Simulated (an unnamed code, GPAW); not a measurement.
# An Al chain with one Cl atom in line: transmission at several levels, part 2 of 2

Aim: T(E), conductance and thermopower of an Al chain with one Cl atom in line, and what cheaper settings cost in accuracy.

GPAW 26.7.0 and the unnamed code; GPAW LCAO, PAW setups; Landauer transmission from Green's functions with principal layers (ASE), zero bias.

So far, transmission at the Fermi level (one spin): step 3 (GPAW, dzp, PBE, GPAW) 1.63; step 4 (basis szp(dzp), PBE, GPAW) 1.62; step 5 (basis sz(dzp), PBE, GPAW) 1.57; step 6 (revPBE) 1.62.

### 9. Potential alignment off

Without the shift, lead and junction are matched by their Fermi levels alone.

This step: GPAW LCAO, PAW setups; Landauer transmission from Green's functions with principal layers (ASE), zero bias (GPAW 26.7.0).

Contents of run.py:

```python
import json
import numpy as np
from ase import Atoms
from ase.transport.calculators import TransportCalculator
from gpaw import GPAW, FermiDirac
from gpaw.lcao.tools import get_lcao_hamiltonian
from scipy.linalg import eigh

# The junction with lead layers at both ends, along the third cell vector
device = Atoms(
    ['Al', 'Al', 'Al', 'Al', 'Al', 'Al', 'Cl', 'Al', 'Al', 'Al', 'Al', 'Al', 'Al'],
    positions=[
        [4.50000, 4.50000, 1.20000],
        [4.50000, 4.50000, 3.60000],
        [4.50000, 4.50000, 6.00000],
        [4.50000, 4.50000, 8.40000],
        [4.50000, 4.50000, 10.80000],
        [4.50000, 4.50000, 13.20000],
        [4.50000, 4.50000, 15.23050],
        [4.50000, 4.50000, 17.26100],
        [4.50000, 4.50000, 19.66100],
        [4.50000, 4.50000, 22.06100],
        [4.50000, 4.50000, 24.46100],
        [4.50000, 4.50000, 26.86100],
        [4.50000, 4.50000, 29.26100]],
    cell=[[9.0, 0.0, 0.0], [0.0, 9.0, 0.0], [0.0, 0.0, 30.461]],
    pbc=True)

# One principal layer of the lead: the first 4 atoms of the device
lead = Atoms(
    ['Al', 'Al', 'Al', 'Al'],
    positions=[
        [4.50000, 4.50000, 1.20000],
        [4.50000, 4.50000, 3.60000],
        [4.50000, 4.50000, 6.00000],
        [4.50000, 4.50000, 8.40000]],
    cell=[[9.0, 0.0, 0.0], [0.0, 9.0, 0.0], [0.0, 0.0, 9.6]],
    pbc=True)

settings = dict(mode='lcao', basis='dzp', xc='PBE', h=0.2,
                occupations=FermiDirac(0.1), maxiter=250,
                mixer=dict(beta=0.1, nmaxold=8, weight=100.0),
                convergence=dict(density=0.0001))
energies = np.arange(-2, 2 + 1e-9, 0.05)
eta = 0.0001
n1, n2 = 1, 1
# k and -k transmit alike, so half of the mesh across the current serves
mesh = [(i, j) for i in range(n1) for j in range(n2) if (i, j) <= (-i % n1, -j % n2)]
weights = np.array([1 if (i, j) == (-i % n1, -j % n2) else 2 for i, j in mesh]) / (n1 * n2)

# [... helper functions left out ...]
fermi_lead = ground_state(lead, (1, 1, 12), 'lead.txt')
fermi_device = ground_state(device, (1, 1, 3), 'device.txt')
# [... loop over the mesh left out, but for ...]
        # Lead and device are aligned by their Fermi levels alone
        shift = 0.0
# [...]
kT = 8.617333e-5 * 500
bias = [0.1, 0.2, 0.5, 1.0, 1.5, 2.0]
# [... integrals and printing left out ...]
```

Launch:

```sh
$ OMP_NUM_THREADS=1 OPENBLAS_NUM_THREADS=2 python run.py
```

Numbers from this step:

```
conductance                                    : 1.610 G₀
thermopower                                    : 3.173 μV/K
largest coupling past the next principal layer : 1.42e-15 eV
largest misfit of the first principal layer    : 0.04873 eV
shift that aligns the lead                     : 0 eV
transmission at the Fermi level (one spin)     : 1.624
```

One spin. Table of transmission, zone mean by energy, zero at the Fermi level:

energy (eV), transmission, zone mean and a bar:
```
    -2.00       0.10 ##
    -1.85       0.08 #
    -1.70       0.06 #
    -1.60       0.05 #
    -1.45       0.03 
    -1.30       0.00 
    -1.15       0.00 
    -1.05       0.00 
    -0.90       0.00 
    -0.75       0.00 
    -0.60       0.00 
    -0.50       0.00 
    -0.35       1.69 ############################
    -0.20       1.62 ###########################
    -0.05       1.64 ############################
     0.00       1.62 ###########################
     0.05       1.59 ###########################
     0.20       1.46 #########################
     0.35       1.32 ######################
     0.50       1.21 ####################
     0.60       1.16 ####################
     0.75       1.12 ###################
     0.90       1.10 ###################
     1.05       1.78 ##############################
     1.15       1.77 ##############################
     1.30       1.73 #############################
     1.45       1.70 #############################
     1.60       1.67 ############################
     1.70       1.64 ############################
     1.85       1.61 ###########################
     2.00       1.59 ###########################
```

Not self-consistent under bias; the bias window is split evenly. Table of current through one cell, from the zero-bias transmission by bias:

```
bias (V)  current through one cell, from the zero-bias transmission (μA)
   0.100                                                            12.5
   0.200                                                            24.8
   0.500                                                            60.5
   1.000                                                            99.7
   1.500                                                             122
   2.000                                                             148
```

Transmission of the three most open eigenchannels against energy, zero at the Fermi level:

| energy (eV) | channel 1 | channel 2 | channel 3 |
| --- | --- | --- | --- |
| -2.00 | 0.0986 | 8.9e-12 | 0 |
| -1.85 | 0.0821 | 8.7e-12 | 0 |
| -1.70 | 0.0636 | 8.4e-12 | 0 |
| -1.60 | 0.0499 | 8.3e-12 | 0 |
| -1.45 | 0.0270 | 8.0e-12 | 0 |
| -1.30 | 5.0e-4 | 7.7e-12 | 0 |
| -1.15 | 1.9e-10 | 7.6e-12 | 0 |
| -1.05 | 6.3e-11 | 7.6e-12 | 0 |
| -0.90 | 2.3e-11 | 8.3e-12 | 0 |
| -0.75 | 1.1e-11 | 1.1e-11 | 0 |
| -0.60 | 9.1e-12 | 9.1e-12 | 0 |
| -0.50 | 1.5e-11 | 1.5e-11 | 9.2e-12 |
| -0.35 | 0.845 | 0.845 | 1.2e-11 |
| -0.20 | 0.809 | 0.809 | 2.9e-11 |
| -0.05 | 0.822 | 0.822 | 2.0e-10 |
| 0.00 | 0.812 | 0.812 | 5.6e-10 |
| 0.05 | 0.797 | 0.797 | 3.1e-9 |
| 0.20 | 0.731 | 0.731 | 9.0e-10 |
| 0.35 | 0.661 | 0.661 | 3.5e-10 |
| 0.50 | 0.607 | 0.607 | 4.4e-10 |
| 0.60 | 0.582 | 0.582 | 8.3e-10 |
| 0.75 | 0.560 | 0.560 | 6.0e-9 |
| 0.90 | 0.549 | 0.549 | 1.7e-5 |
| 1.05 | 0.688 | 0.545 | 0.545 |
| 1.15 | 0.680 | 0.544 | 0.544 |
| 1.30 | 0.649 | 0.542 | 0.542 |
| 1.45 | 0.618 | 0.540 | 0.540 |
| 1.60 | 0.589 | 0.538 | 0.538 |
| 1.70 | 0.572 | 0.536 | 0.536 |
| 1.85 | 0.548 | 0.533 | 0.533 |
| 2.00 | 0.530 | 0.530 | 0.528 |

The conductance equals that of the dzp run to 0.2 %.

### 10. A second varied run

A last run, with other settings again.

run.py, as its differences from that of step 9:

```diff
@@ -28,11 +28,9 @@
 
-# One principal layer of the lead: the first 4 atoms of the device
+# One principal layer of the lead: the first 2 atoms of the device
 lead = Atoms(
-    ['Al', 'Al', 'Al', 'Al'],
+    ['Al', 'Al'],
     positions=[
         [4.50000, 4.50000, 1.20000],
-        [4.50000, 4.50000, 3.60000],
-        [4.50000, 4.50000, 6.00000],
-        [4.50000, 4.50000, 8.40000]],
-    cell=[[9.0, 0.0, 0.0], [0.0, 9.0, 0.0], [0.0, 0.0, 9.6]],
+        [4.50000, 4.50000, 3.60000]],
+    cell=[[9.0, 0.0, 0.0], [0.0, 9.0, 0.0], [0.0, 0.0, 4.8]],
     pbc=True)
@@ -40,3 +38,3 @@
 settings = dict(mode='lcao', basis='dzp', xc='PBE', h=0.2,
-                occupations=FermiDirac(0.1), maxiter=250,
+                occupations=FermiDirac(0.1), maxiter=60,
                 mixer=dict(beta=0.1, nmaxold=8, weight=100.0),
@@ -54,4 +52,4 @@
 # [... loop over the mesh left out, but for ...]
-        # Lead and device are aligned by their Fermi levels alone
-        shift = 0.0
+        # Shift the lead onto the potential of the device's first layer
+        shift = ((H[:, 0, 0] - H0[:, 0, 0]) / S0[0, 0]).real.mean()
 # [...]
```

The run finished. A setting was moved off its sound value on purpose, so it serves as a test and not as the result.

The fault put into the input: a principal layer shorter than the orbitals' reach (n_lead = 2 and period = 4.8).

Side by side:

| quantity | this run | sound run | difference |
| --- | --- | --- | --- |
| conductance (G₀) | 1.6160 | 1.6109 | 0.00504 |
| thermopower (μV/K) | 2.2724 | 2.7644 | -0.492 |
| largest coupling past the next principal layer (eV) | 0.087053 | 1.422e-15 | 0.0871 |
| largest misfit of the first principal layer (eV) | 0.0094139 | 0.043192 | -0.0338 |
| shift that aligns the lead (eV) | -0.0063139 | -0.0054902 | -8.2e-4 |
| basis functions of a principal layer | 26 | 52 | -26 |
| transmission at the Fermi level (one spin) | 1.6315 | 1.6269 | 0.00456 |

The two runs differ clearly in the thermopower: 2.27 μV/K against 2.76 μV/K.

### 11. Outcome

```yaml
conductance: 1.61 G₀
transmission_at_the_fermi_level_mean_of_the_spins: 1.63
thermopower: 2.76 μV/K
```

**Reading.** In the dzp basis the junction conducts 1.61 G₀ at 500 K, with T = 1.63 a spin at the Fermi level; the sz basis reaches that conductance within 10 %. At the Fermi level two eigenchannels carry the current (0.81 and 0.81). Measured against the first run (dzp), the nearest curve is that of dzp-revPBE (r.m.s. 0.079) and the farthest that of sz (0.33). The geometry was built from estimated bond lengths and not relaxed, so the numbers describe this model structure. The run had no spin polarisation, so a magnetic state, which chains and small molecules with open shells often have, wasn't tested. An evenly spaced straight chain is an idealisation: free chains tend to dimerise, zigzag or, where a band edge lies near the Fermi level, turn magnetic. The currents use the zero-bias T(E) throughout, which holds only while the bias is small against the distance to the nearest feature.

[Logs are printed without paths, hosts, clocks, repeated set-up lines and the standing remarks that a program may print on its own settings, such as how far it seeks lower states.]

[Hosts, paths, dates, database ids (printed as entryN), source tags and the programs' standing remarks are cut or masked in the printed files.]
